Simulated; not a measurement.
# Settings and their price: hcp Mg, size series (36 atoms)

The cell holds 36 atoms: 36 Mg. Its edges and angles: a = 9.627 Å, b = 9.627 Å, c = 10.422 Å, α = 90.0°, β = 90.0°, γ = 120.0°. It derives from Mg (hcp), repeated 3×3×2. Hcp Mg (a = 3.209 Å, c = 5.211 Å), 3 x 3 x 2 conventional cells; every coordinate displaced by a Gaussian of 0.05 Å.

Geometry: as built.

Reference run: Kohn-Sham DFT, PBE, PAW (set soft_2), plane waves, cutoff 420 eV, k-mesh 2×2×2, methfessel-paxton smearing of 0.15 eV.

```
r.m.s. force component                           : 0.1321 eV/Å
pressure                                         : -0.2673 GPa
spacing of highest filled and lowest empty level : 0.0091 eV
SCF cycles                                       : 6
time                                             : 37 s on 4 threads of Arm Neoverse V2, shared host
```

Variants, in no order:
A. cutoff 250 eV
B. k-mesh 3×3×3
C. support functions high
D. functional BLYP

Q: Order the variants from the smallest to the largest r.m.s. change of the forces.

C, A, B, D.

| variant | Δ force, r.m.s. (meV/Å) | share of r.m.s. force (%) |
| --- | --- | --- |
| C. support functions high | 0.12 | 0.091 |
| A. cutoff 250 eV | 1.44 | 1.09 |
| B. k-mesh 3×3×3 | 12.8 | 9.66 |
| D. functional BLYP | 20.1 | 15.2 |

[Logs are printed without paths, hosts, clocks, repeated set-up lines and the standing remarks that a program may print on its own settings, such as how far it seeks lower states.]

[Hosts, paths, dates, database ids (printed as entryN), source tags and the programs' standing remarks are cut or masked in the printed files.]
